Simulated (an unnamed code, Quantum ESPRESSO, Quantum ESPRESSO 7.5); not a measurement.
**Li(110), 5 layers, one monolayer of Cl on hollow sites: vacuum level and surface dipole**

Wanted: work functions and the surface dipole of Li(110), 5 layers, one monolayer of Cl on hollow sites at several levels, with their cost.

Method: plane-wave DFT, PBE, GBRV ultrasoft pseudopotentials (geometry and cross-check by the unnamed code with PAW datasets; geometry under PBE), in Quantum ESPRESSO 7.5.

**1. The starting structure**

The cell holds 6 atoms: 5 Li and 1 Cl. Its edges and angles: a = 3.022 Å, b = 3.022 Å, c = 28.871 Å, α = 90.0°, β = 90.0°, γ = 70.5°. It derives from Li. Vacuum lies along c.

**2. Relaxation with the unnamed code**

The geometry comes first, from a plane-wave PAW code, so that the later runs on this slab share one structure.

File input.yaml:

```yaml
crystal:
  lattice:
    - [2.4678026663, -1.745, 0.0]
    - [2.4678026663, 1.745, 0.0]
    - [0.0, 0.0, 28.8712106654]
  atoms:
    - { symbol: Li, position: [0.0, 0.0, 0.2874836146] }
    - { symbol: Li, position: [0.5, 0.5, 0.3729598593] }
    - { symbol: Li, position: [0.0, 0.0, 0.4584361039] }
    - { symbol: Li, position: [0.5, 0.5, 0.5439123486] }
    - { symbol: Li, position: [0.0, 0.0, 0.6293885932] }
    - { symbol: Cl, position: [0.34, 0.34, 0.6838678806] }
kpoints:
  mp_grid: { grid: [8, 8, 1] }
hamiltonian:
  xc: pbe
scf:
  occupations: { method: fermi_dirac, width: 0.1 }
  convergence: { dr2_threshold: 1.0e-08 }
efield:
  axis: 3
  dipole_correction: true
  ramp_position: 0.97
  ramp_width: 0.04
relax:
  f_tol: 0.01
  constraints: [{ sites: [0, 1, 2] }]
output:
  write_potential: true
  write_density: true
  volumetric_format: npy
```

Run with:

```sh
$ dft run input.yaml --threads 2 --pin off --max-ram 4096MiB --backend cpu --events-out ev --progress --plain --runs-dir out
```

Numbers of over 12 decimals in the logs are rounded to 6 here.

What it wrote:

```text
Engine: dft, x86_64-unknown-linux-gnu
Pseudopotentials: kind: paw
Pseudopotential: Li, paw, valence charge 3, recommended cutoff 420 eV (normal), Li.paw
Pseudopotential: Cl, paw, valence charge 7, recommended cutoff 420 eV (normal), Cl.paw
Functional definition: PBE
  parameter kappa = 0.804
  parameter beta = 0.066725
  exchange = pbe_x(kappa = kappa, mu = beta*pi^2/3)
  correlation = pbe_c(beta = beta)
Crystal: 6 atoms, lattice volume = 248.657 Å³
Basis set: ecut = 420 eV, 4797 PW (Γ), exchange–correlation on 48×48×400 points (8 copies of the dense FFT grid, shifted against one another)
Bands: 17, of which v1, the nominal top of the filled ones, is band 11 counted from 1 (10 counted from 0)
Symmetry: 2 space group operations
Space group: Cm (ITA 8), of the structure as read, at distance tolerance 6.3e-5 Å
k-points: 21 of 64 (time reversal used)
Non-local potential: Li, projectors of the file, l = 0: 3, l = 1: 2, l = 2: 1
Non-local potential: Cl, projectors of the file, l = 0: 2, l = 1: 2, l = 2: 2
PAW form: soft (Blöchl's): semilocal exchange-correlation on the pseudo side does not see the compensation charge
PAW one-centre angular grid: Li, 110 points (default); XC on 64 Gauss nodes
PAW one-centre angular grid: Cl, 110 points (default); XC on 64 Gauss nodes
Initial density: superposition of atomic densities (neutral atoms: chi_scale 0, normalization atom), corrected by the library's trained network
Initial wavefunctions: pseudopotential atomic-orbital guess
Functional: x = pbe(κ = 0.804, μ = 0.219515), c = pbe(β = 0.066725)
SCF iter   1: F=—  HF=-2104.330307 eV  |F-HF|=—  |Δ(HF+E_count)|=         —  Δρ=2.14e-3  dr2=2.09e-1  ethr=1.77e-3  p=-0.184 e·Å  D=-1.34e-1 V/Å  ΔV_dip=3.86 eV  dr2_dipole=8.33e-2  V_vac-E_F(+/−)=7.06/3.19 eV  ⟨swp⟩=9.8  Hψ=2520  notcnv=0
efield: sawtooth ramp at fractional position 0.9700 (set: `efield.ramp_position`, or a place that a band, a saddle search or an elastic batch's reference lends), width 0.0400; the density the first Hamiltonian is built on has a dipole p = -0.184 e·Å; the dipole correction subtracts the counter field D = -1.34e-1 V/Å, which shifts the + side's vacuum level by +3.86 eV against the − side's; the planar-averaged density in the ramp window peaks in size at 1.2e-5 e/Å³
preconditioner: auto → LDOS  [metal: Δε(μ)=0.032 eV  Ē_g=4.562 eV  σ=0.100 eV  W_gap=0.08  n_scr=16 (ndim 8)  ℏωp=7.4 eV  f_vac=0.461  D(μ)=3.54/eV (n_scr^D=14)  β→1.0]
SCF iter   2: F=—  HF=-2104.325601 eV  |F-HF|=—  |Δ(HF+E_count)|=   4.71e-3  Δρ=4.26e-4  dr2=1.01e-3  ethr=9.51e-4  p=-0.177 e·Å  D=-1.29e-1 V/Å  ΔV_dip=3.72 eV  dr2_dipole=1.54e-4  V_vac-E_F(+/−)=6.95/3.23 eV  ⟨swp⟩=1.5  Hψ=551  notcnv=0
SCF iter   3: F=—  HF=-2104.325757 eV  |F-HF|=—  |Δ(HF+E_count)|=   1.56e-4  Δρ=2.43e-4  dr2=6.89e-4  ethr=4.57e-6  p=-0.179 e·Å  D=-1.30e-1 V/Å  ΔV_dip=3.76 eV  dr2_dipole=1.35e-4  V_vac-E_F(+/−)=7.00/3.24 eV  ⟨swp⟩=2.0  Hψ=498  notcnv=0
SCF iter   4: F=—  HF=-2104.325704 eV  |F-HF|=—  |Δ(HF+E_count)|=   5.28e-5  Δρ=8.67e-5  dr2=4.93e-5  ethr=3.13e-6  p=-0.178 e·Å  D=-1.29e-1 V/Å  ΔV_dip=3.73 eV  dr2_dipole=8.55e-7  V_vac-E_F(+/−)=6.97/3.24 eV  ⟨swp⟩=2.0  Hψ=446  notcnv=0
SCF iter   5: F=—  HF=-2104.325721 eV  |F-HF|=—  |Δ(HF+E_count)|=   1.70e-5  Δρ=1.67e-5  dr2=1.75e-6  ethr=2.24e-7  p=-0.178 e·Å  D=-1.29e-1 V/Å  ΔV_dip=3.74 eV  dr2_dipole=6.03e-9  V_vac-E_F(+/−)=6.98/3.24 eV  ⟨swp⟩=2.0  Hψ=450  notcnv=0
SCF iter   6: F=—  HF=-2104.325681 eV  |F-HF|=—  |Δ(HF+E_count)|=   4.02e-5  Δρ=4.04e-6  dr2=1.92e-7  ethr=7.95e-9  p=-0.178 e·Å  D=-1.29e-1 V/Å  ΔV_dip=3.73 eV  dr2_dipole=3.75e-8  V_vac-E_F(+/−)=6.97/3.24 eV  ⟨swp⟩=2.0  Hψ=459  notcnv=0
SCF iter   7: F=-2104.325681 eV  HF=-2104.325681 eV  |F-HF|=4.89e-9  |Δ(HF+E_count)|=   1.08e-7  Δρ=1.07e-6  dr2=4.76e-9  ethr=4.55e-11  p=-0.178 e·Å  D=-1.29e-1 V/Å  ΔV_dip=3.73 eV  dr2_dipole=4.89e-11  V_vac-E_F(+/−)=6.97/3.24 eV  ⟨swp⟩=7.4  Hψ=2179  notcnv=0
SCF 1 converged in 7 iterations: F = -2104.325681 eV  dr2 = 4.76e-9
  greatest PAW one-centre occupation: 1.000 electrons in one spin orbital (limit 2), on the Li atom at site 4 (counted from 0), in its partial waves of l = 0
relax step   1: F+E_penalty+E_count = -2104.32568129 eV  Δ(F+E_penalty+E_count) = +0.000e0 eV  max|allowed force component| = 1.233e0 eV/Å  Δτ_max = 0.0000 Å  (7 SCF iters, accepted)
Initial density: handed on by an earlier stage of this run
Initial wavefunctions: those handed on with the density
SCF iter   1: F=—  HF=-2104.699041 eV  |F-HF|=—  |Δ(HF+E_count)|=         —  Δρ=7.09e-3  dr2=7.38e-1  ethr=3.10e-3  p=-0.178 e·Å  D=-1.29e-1 V/Å  ΔV_dip=3.73 eV  dr2_dipole=9.27e-2  V_vac-E_F(+/−)=7.01/3.28 eV  ⟨swp⟩=3.5  Hψ=1260  notcnv=0  defer=1
efield: sawtooth ramp at fractional position 0.9700 (set: `efield.ramp_position`, or a place that a band, a saddle search or an elastic batch's reference lends), width 0.0400; the density the first Hamiltonian is built on has a dipole p = -0.178 e·Å; the dipole correction subtracts the counter field D = -1.29e-1 V/Å, which shifts the + side's vacuum level by +3.73 eV against the − side's; the planar-averaged density in the ramp window peaks in size at 5.4e-7 e/Å³
preconditioner: auto → LDOS  [metal: Δε(μ)=0.029 eV  Ē_g=4.934 eV  σ=0.100 eV  W_gap=0.07  n_scr=16 (ndim 8)  ℏωp=7.4 eV  f_vac=0.462  D(μ)=2.34/eV (n_scr^D=10)  β→1.0]
SCF iter   2: F=—  HF=-2104.686185 eV  |F-HF|=—  |Δ(HF+E_count)|=   1.29e-2  Δρ=9.49e-3  dr2=3.19e0  ethr=3.10e-3  p=-0.180 e·Å  D=-1.31e-1 V/Å  ΔV_dip=3.77 eV  dr2_dipole=1.56e0  V_vac-E_F(+/−)=6.94/3.17 eV  ⟨swp⟩=2.0  Hψ=669  notcnv=0  defer=1  recentre
SCF iter   3: F=—  HF=-2104.631111 eV  |F-HF|=—  |Δ(HF+E_count)|=   5.51e-2  Δρ=3.24e-3  dr2=2.30e-1  ethr=3.10e-3  p=-0.172 e·Å  D=-1.25e-1 V/Å  ΔV_dip=3.62 eV  dr2_dipole=8.91e-2  V_vac-E_F(+/−)=6.91/3.29 eV  ⟨swp⟩=1.1  Hψ=389  notcnv=0  defer=2
SCF iter   4: F=—  HF=-2104.618079 eV  |F-HF|=—  |Δ(HF+E_count)|=   1.30e-2  Δρ=5.37e-4  dr2=1.93e-3  ethr=1.04e-3  p=-0.176 e·Å  D=-1.28e-1 V/Å  ΔV_dip=3.69 eV  dr2_dipole=2.89e-4  V_vac-E_F(+/−)=6.95/3.26 eV  ⟨swp⟩=1.0  Hψ=460  notcnv=0  defer=2
SCF iter   5: F=—  HF=-2104.617602 eV  |F-HF|=—  |Δ(HF+E_count)|=   4.77e-4  Δρ=2.01e-4  dr2=1.69e-3  ethr=8.78e-6  p=-0.175 e·Å  D=-1.28e-1 V/Å  ΔV_dip=3.68 eV  dr2_dipole=8.28e-4  V_vac-E_F(+/−)=6.94/3.26 eV  ⟨swp⟩=2.0  Hψ=485  notcnv=0  defer=2
[...]
SCF iter   9: F=—  HF=-2104.736858 eV  |F-HF|=—  |Δ(HF+E_count)|=   3.35e-8  Δρ=1.83e-6  dr2=1.23e-7  ethr=1.91e-9  p=-0.164 e·Å  D=-1.19e-1 V/Å  ΔV_dip=3.44 eV  dr2_dipole=5.72e-8  V_vac-E_F(+/−)=6.76/3.32 eV  ⟨swp⟩=1.0  Hψ=355  notcnv=0  defer=2
SCF iter  10: F=-2104.736858 eV  HF=-2104.736858 eV  |F-HF|=7.93e-10  |Δ(HF+E_count)|=  8.87e-10  Δρ=2.31e-7  dr2=2.77e-10  ethr=4.55e-11  p=-0.164 e·Å  D=-1.19e-1 V/Å  ΔV_dip=3.44 eV  dr2_dipole=1.16e-10  V_vac-E_F(+/−)=6.76/3.32 eV  ⟨swp⟩=7.1  Hψ=1966  notcnv=0
SCF 3 converged in 10 iterations: F = -2104.736858 eV  dr2 = 2.77e-10
relax step   3: F+E_penalty+E_count = -2104.73685838 eV  Δ(F+E_penalty+E_count) = -1.193e-1 eV  max|allowed force component| = 1.398e-1 eV/Å  Δτ_max = 0.1947 Å  (10 SCF iters, accepted)
[... from here on, the SCF cycles and remarks between the steps are left out ...]
relax step   4: F+E_penalty+E_count = -2104.74360163 eV  Δ(F+E_penalty+E_count) = -6.743e-3 eV  max|allowed force component| = 2.407e-2 eV/Å  Δτ_max = 0.1135 Å  (8 SCF iters, accepted)
relax step   5: F+E_penalty+E_count = -2104.74617706 eV  Δ(F+E_penalty+E_count) = -2.575e-3 eV  max|allowed force component| = 1.758e-2 eV/Å  Δτ_max = 0.0740 Å  (7 SCF iters, accepted)
relax step   6: F+E_penalty+E_count = -2104.75054149 eV  Δ(F+E_penalty+E_count) = -4.364e-3 eV  max|allowed force component| = 6.083e-2 eV/Å  Δτ_max = 0.1955 Å  (9 SCF iters, accepted)
relax step   7: F+E_penalty+E_count = -2104.75462910 eV  Δ(F+E_penalty+E_count) = -4.088e-3 eV  max|allowed force component| = 4.545e-2 eV/Å  Δτ_max = 0.1951 Å  (8 SCF iters, accepted)
relax step   8: F+E_penalty+E_count = -2104.76167057 eV  Δ(F+E_penalty+E_count) = -7.041e-3 eV  max|allowed force component| = 2.633e-2 eV/Å  Δτ_max = 0.1942 Å  (10 SCF iters, accepted)
relax step   9: F+E_penalty+E_count = -2104.76436609 eV  Δ(F+E_penalty+E_count) = -2.696e-3 eV  max|allowed force component| = 4.327e-2 eV/Å  Δτ_max = 0.1921 Å  (9 SCF iters, accepted)
relax step  10: F+E_penalty+E_count = -2104.76483459 eV  Δ(F+E_penalty+E_count) = -4.685e-4 eV  max|allowed force component| = 1.615e-2 eV/Å  Δτ_max = 0.0604 Å  (8 SCF iters, accepted)
SCF iter   1: F=—  HF=-2104.765389 eV  |F-HF|=—  |Δ(HF+E_count)|=         —  Δρ=5.14e-4  dr2=6.01e-3  ethr=2.41e-4  p=-0.134 e·Å  D=-9.77e-2 V/Å  ΔV_dip=2.82 eV  dr2_dipole=7.88e-4  V_vac-E_F(+/−)=6.09/3.27 eV  ⟨swp⟩=2.1  Hψ=890  notcnv=0  defer=2
efield: sawtooth ramp at fractional position 0.9700 (set: `efield.ramp_position`, or a place that a band, a saddle search or an elastic batch's reference lends), width 0.0400; the density the first Hamiltonian is built on has a dipole p = -0.134 e·Å; the dipole correction subtracts the counter field D = -9.77e-2 V/Å, which shifts the + side's vacuum level by +2.82 eV against the − side's; the planar-averaged density in the ramp window peaks in size at 1.5e-6 e/Å³
preconditioner: auto → LDOS  [metal: Δε(μ)=0.161 eV  Ē_g=5.394 eV  σ=0.100 eV  W_gap=0.35  n_scr=16 (ndim 8)  ℏωp=7.4 eV  f_vac=0.500  D(μ)=2.49/eV (n_scr^D=12)  β→1.0]
SCF iter   2: F=—  HF=-2104.765599 eV  |F-HF|=—  |Δ(HF+E_count)|=   2.10e-4  Δρ=5.90e-4  dr2=3.36e-3  ethr=2.73e-5  p=-0.138 e·Å  D=-1.00e-1 V/Å  ΔV_dip=2.90 eV  dr2_dipole=4.21e-5  V_vac-E_F(+/−)=6.18/3.28 eV  ⟨swp⟩=2.0  Hψ=602  notcnv=0  defer=2
SCF iter   3: F=—  HF=-2104.764916 eV  |F-HF|=—  |Δ(HF+E_count)|=   6.83e-4  Δρ=8.95e-5  dr2=4.46e-5  ethr=1.53e-5  p=-0.135 e·Å  D=-9.84e-2 V/Å  ΔV_dip=2.84 eV  dr2_dipole=7.32e-6  V_vac-E_F(+/−)=6.12/3.28 eV  ⟨swp⟩=2.0  Hψ=435  notcnv=0  defer=2
SCF iter   4: F=—  HF=-2104.764940 eV  |F-HF|=—  |Δ(HF+E_count)|=   2.41e-5  Δρ=2.03e-5  dr2=2.97e-6  ethr=2.03e-7  p=-0.135 e·Å  D=-9.81e-2 V/Å  ΔV_dip=2.83 eV  dr2_dipole=1.55e-6  V_vac-E_F(+/−)=6.11/3.28 eV  ⟨swp⟩=2.0  Hψ=476  notcnv=0  defer=2
SCF iter   5: F=—  HF=-2104.764896 eV  |F-HF|=—  |Δ(HF+E_count)|=   4.42e-5  Δρ=5.21e-6  dr2=1.87e-7  ethr=1.35e-8  p=-0.135 e·Å  D=-9.80e-2 V/Å  ΔV_dip=2.83 eV  dr2_dipole=7.96e-8  V_vac-E_F(+/−)=6.11/3.28 eV  ⟨swp⟩=2.0  Hψ=448  notcnv=0  defer=2
SCF iter   6: F=—  HF=-2104.764896 eV  |F-HF|=—  |Δ(HF+E_count)|=   8.54e-8  Δρ=1.67e-6  dr2=2.19e-8  ethr=8.50e-10  p=-0.135 e·Å  D=-9.80e-2 V/Å  ΔV_dip=2.83 eV  dr2_dipole=1.51e-9  V_vac-E_F(+/−)=6.11/3.28 eV  ⟨swp⟩=2.2  Hψ=474  notcnv=0  defer=2
SCF iter   7: F=-2104.764896 eV  HF=-2104.764896 eV  |F-HF|=1.72e-9  |Δ(HF+E_count)|=   1.20e-8  Δρ=4.44e-7  dr2=2.45e-9  ethr=4.55e-11  p=-0.135 e·Å  D=-9.80e-2 V/Å  ΔV_dip=2.83 eV  dr2_dipole=4.85e-12  V_vac-E_F(+/−)=6.11/3.28 eV  ⟨swp⟩=8.1  Hψ=1806  notcnv=0
SCF 11 converged in 7 iterations: F = -2104.764896 eV  dr2 = 2.45e-9
relax step  11: F+E_penalty+E_count = -2104.76489617 eV  Δ(F+E_penalty+E_count) = -6.158e-5 eV  max|allowed force component| = 4.872e-3 eV/Å  Δτ_max = 0.0173 Å  (7 SCF iters, accepted)
NSCF: frozen V_eff on 21 k-points
the band table was solved once a step of the walk had ended and its energy, with any forces and stress, was formed, with the checks that follow a solve (2575 applications of the Hamiltonian). They found nothing against the state; the energy, forces and stress were not computed again (output.eigenvalues in the input reference)
SCF converged after 7 iterations
Free energy (F): -2104.764896 eV
Harris-Foulkes:  -2104.764896 eV  (|F-HF|=1.72e-9)
Internal energy: -2104.685261 eV  (E = F + TS)
E sigma→0 (E₀):  -2104.725078 eV
Entropy (-TS):   -0.079636 eV (-13.273 meV/atom)
Fermi energy:    -1.713085 eV
Dipole field:    D = -0.097989 V/Å  (p = -0.134653 e·Å, saw-weighted, corrected)
Work function:   Φ+ = 6.1105 eV   Φ− = 3.2814 eV
Levels:          The Fermi level and band energies are counted from a zero that moves with the ramp; work functions are not
--- Per-component energies (eV) ---
  E_band       = -554.728353
  E_kinetic    = 273.222109
  E_local      = -8792.184204  (includes V_loc(G=0)·N_el)
  E_nonlocal   = -136.940532
  E_hartree    = 4175.031624
  E_xc         = -159.961116
  E_vxc        = -190.149412  (∫ρ·V_xc dr)
  E_paw        = -764.568760  (= ΣΔE_a)
  E_vpaw       = -60.209838  (= ΣTr[D̂ρ^β])
  E_aug_tail   = 0.000154  (compensation charges beyond the density's cutoff)
  E_efield     = 0.006597  (sawtooth field / dipole correction)
  E_vefield    = 1.469806  (∫n·V_field dr)
  E_ewald      = 3300.708869
  E_smearing   = -0.079636  (= −TS)
  E_closure    = 0.000000  (closes the sum)
  Σ components = -2104.764896   (vs F -2104.764896, Δ=0.00e0)
--- Forces (eV/Å), atoms counted from 1 ---
  atom   1  Li    -0.00034838     0.00000000     0.09272976
  atom   2  Li     0.00200735     0.00000000    -0.05159960
  atom   3  Li    -0.00445526     0.00000000    -0.04339287
  atom   4  Li    -0.00073491     0.00000000     0.00337994
  atom   5  Li     0.00487219     0.00000000    -0.00009138
  atom   6  Cl    -0.00134091     0.00000000    -0.00101391
  max |Σ_I F_I| component: 1.19e-5 eV/Å
--- Band table (eV; the first three rows and the last of 21) ---
  k-point 0: bands = [... 7 lower, -5.0244, -4.3773, -3.2707, -3.2652, -2.1832, -1.9155, -0.9280, 1.2553, ... 2 higher]
  k-point 1: bands = [... 7 lower, -4.8135, -4.1815, -3.7456, -3.0521, -2.5027, -1.6810, -0.6843, 1.5151, ... 2 higher]
  k-point 2: bands = [... 7 lower, -5.0196, -4.1729, -3.5616, -2.7805, -2.4598, -1.0418, 0.0433, 2.1489, ... 2 higher]
  k-point 20: bands = [... 7 lower, -5.1710, -4.2730, -1.3474, -0.7178, 0.4807, 1.4624, 1.7540, 2.1785, ... 2 higher]
--- Relaxed structure (11 steps of the walk, 11 accepted, 0 SCFs on fresh bases) ---
  F+E_penalty+E_count = -2104.76489617 eV   max|allowed force component| = 4.872e-3 eV/Å
  atoms:
    - { symbol: Li, position: [0.0, 0.0, 0.287484] }
    - { symbol: Li, position: [0.5, 0.5, 0.372960] }
    - { symbol: Li, position: [0.0, 0.0, 0.458436] }
    - { symbol: Li, position: [0.455571, 0.455571, 0.536431] }
    - { symbol: Li, position: [0.026980, 0.026980, 0.610225] }
    - { symbol: Cl, position: [0.410374, 0.410374, 0.642610] }
```

It took 33 s on 2 threads of Intel Xeon 6975P-C (Granite Rapids), shared host; peak memory 0.51 GiB.

Relaxation path:

```
step  energy less that of the first step (eV)  largest force component (eV/Å)
   1                                   0.0000                          1.2329
   2                                  -0.2919                          0.7594
   3                                  -0.4112                          0.1398
   4                                  -0.4179                          0.0241
   5                                  -0.4205                          0.0176
   6                                  -0.4249                          0.0608
   7                                  -0.4289                          0.0454
   8                                  -0.4360                          0.0263
   9                                  -0.4387                          0.0433
  10                                  -0.4392                          0.0162
  11                                  -0.4392                          0.0049
```

Forces are held to the 2 operations that the run works with; a distortion that breaks them can't arise in this run.

The atoms that moved most (Å):

| atom | dx | dy | dz | length |
| --- | --- | --- | --- | --- |
| Cl6 | 0.347 | 0.000 | -1.191 | 1.241 |
| Li5 | 0.133 | 0.000 | -0.553 | 0.569 |
| Li4 | -0.219 | 0.000 | -0.216 | 0.308 |

Final coordinates:

```xyz
6
Lattice="2.4678 -1.7450 0.0000 2.4678 1.7450 0.0000 0.0000 0.0000 28.8712" Properties=species:S:1:pos:R:3
Li    0.0000    0.0000    8.3000
Li    2.4678    0.0000   10.7678
Li    0.0000    0.0000   13.2356
Li    2.2485    0.0000   15.4874
Li    0.1332    0.0000   17.6179
Cl    2.0254    0.0000   18.5529
```

The relaxation lowers the energy by 73 meV an atom. Held were the atoms numbered 1, 2 and 3; the forces quoted are those on the free ones.

Numbers from this step:

* free energy: -2104.7649 eV
* energy at zero smearing: -2104.7251 eV
* smearing term TS: 0.07964 eV
* Fermi energy: -1.713 eV
* symmetry operations: 2
* work function of the upper face: 6.110 eV
* work function of the lower face: 3.281 eV
* dipole along the normal: -0.1347 e·Å

(Continued in part 2 of 6.)

[Logs are printed without paths, hosts, clocks, repeated set-up lines and the standing remarks that a program may print on its own settings, such as how far it seeks lower states.]

[Hosts, paths, dates, database ids (printed as entryN), source tags and the programs' standing remarks are cut or masked in the printed files.]

[Maps of the electrostatic potential energy from the unnamed code leave out the sawtooth potential of an applied field or a dipole correction, so their vacuum need not be flat; planar profiles and work functions include it.]
